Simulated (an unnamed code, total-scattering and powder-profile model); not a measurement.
## Cell from a noisy scan: SrNiS3

Simulated profile: kinematic lines, pseudo-Voigt shape with a Gaussian part from the instrument and a Lorentzian part 0.9λ/(D cos θ) + 4ε tan θ from the sample; no absorption or asymmetry.

Set-up: Cu Kα1+Kα2 X-rays, λ = 1.5406 Å (Kα1); 10° to 90° in steps of 0.02°; instrument width H² = U tan²θ + V tan θ + W with U = 0.0095, V = -0.00338, W = 0.00985 deg²; strongest peak 30000 counts, Poisson noise, background 5 % of it at low angle. The phase is pure SrNiS3. A made-up structure: cell and coordinates come from a PBE relaxation of a made-up starting structure. Peaks picked from the smoothed scan:

```
2θ (°)  height  FWHM (°)
19.270     1.7     0.273
27.381   100.0     0.271
33.700    38.9     0.283
39.106    76.2     0.298
48.391    35.1     0.329
56.483    41.1     0.354
63.880    12.7     0.392
67.387    10.0     0.397
70.823    11.7     0.417
77.497    12.2     0.450
83.980     4.9     0.490
```

Picked widths are read at half the prominence, so those of peaks with close neighbours or at the end of the range are artefacts. Each line has a Kα2 partner, which isn't picked apart here.

**Task.** Index the well-separated peaks and refine the cell.

On cubic axes (1/d² = (h² + k² + l²)/a²) the peaks free of neighbours at other d are 27.381° = 110, 33.700° = 111, 39.106° = 200, 48.391° = 211, 56.483° = 220, 63.880° = 310, 67.387° = 311, 70.823° = 222, 77.497° = 321, 83.980° = 400. Least squares on the picked positions gives a = 4.6048 Å, r.m.s. 0.0112° in 2θ. The other picked peaks are weak, overlap or lie at the end of the range, and are left out of the fit. Where Kα1 and Kα2 aren't resolved the maximum lies above the Kα1 position, which biases the cell low.

The simulation used a = 4.6059 Å in Pm-3m, with crystallites of 40 nm; 12 lines above 0.2 % of the strongest lie in the range and 11 maxima were picked. The fitted edges miss the true ones by up to 0.0011 Å.

In the true structure no condition holds for general hkl: the lattice is primitive. The space group sets no further condition on zones or rows. Absences alone leave P23, Pm-3, P432, P-43m and Pm-3m; intensities must choose among them.

Run time: 6.7 s on 4 threads of Arm Neoverse V1, shared host (unnamed code, cell relaxation, PBE, spin-polarised, SrNiS3, 5 atoms, k-mesh 6×6×6, cutoff 420 eV).

[Logs are printed without paths, hosts, clocks, repeated set-up lines and the standing remarks that a program may print on its own settings, such as how far it seeks lower states.]

[A formula made up here can match a known compound.]
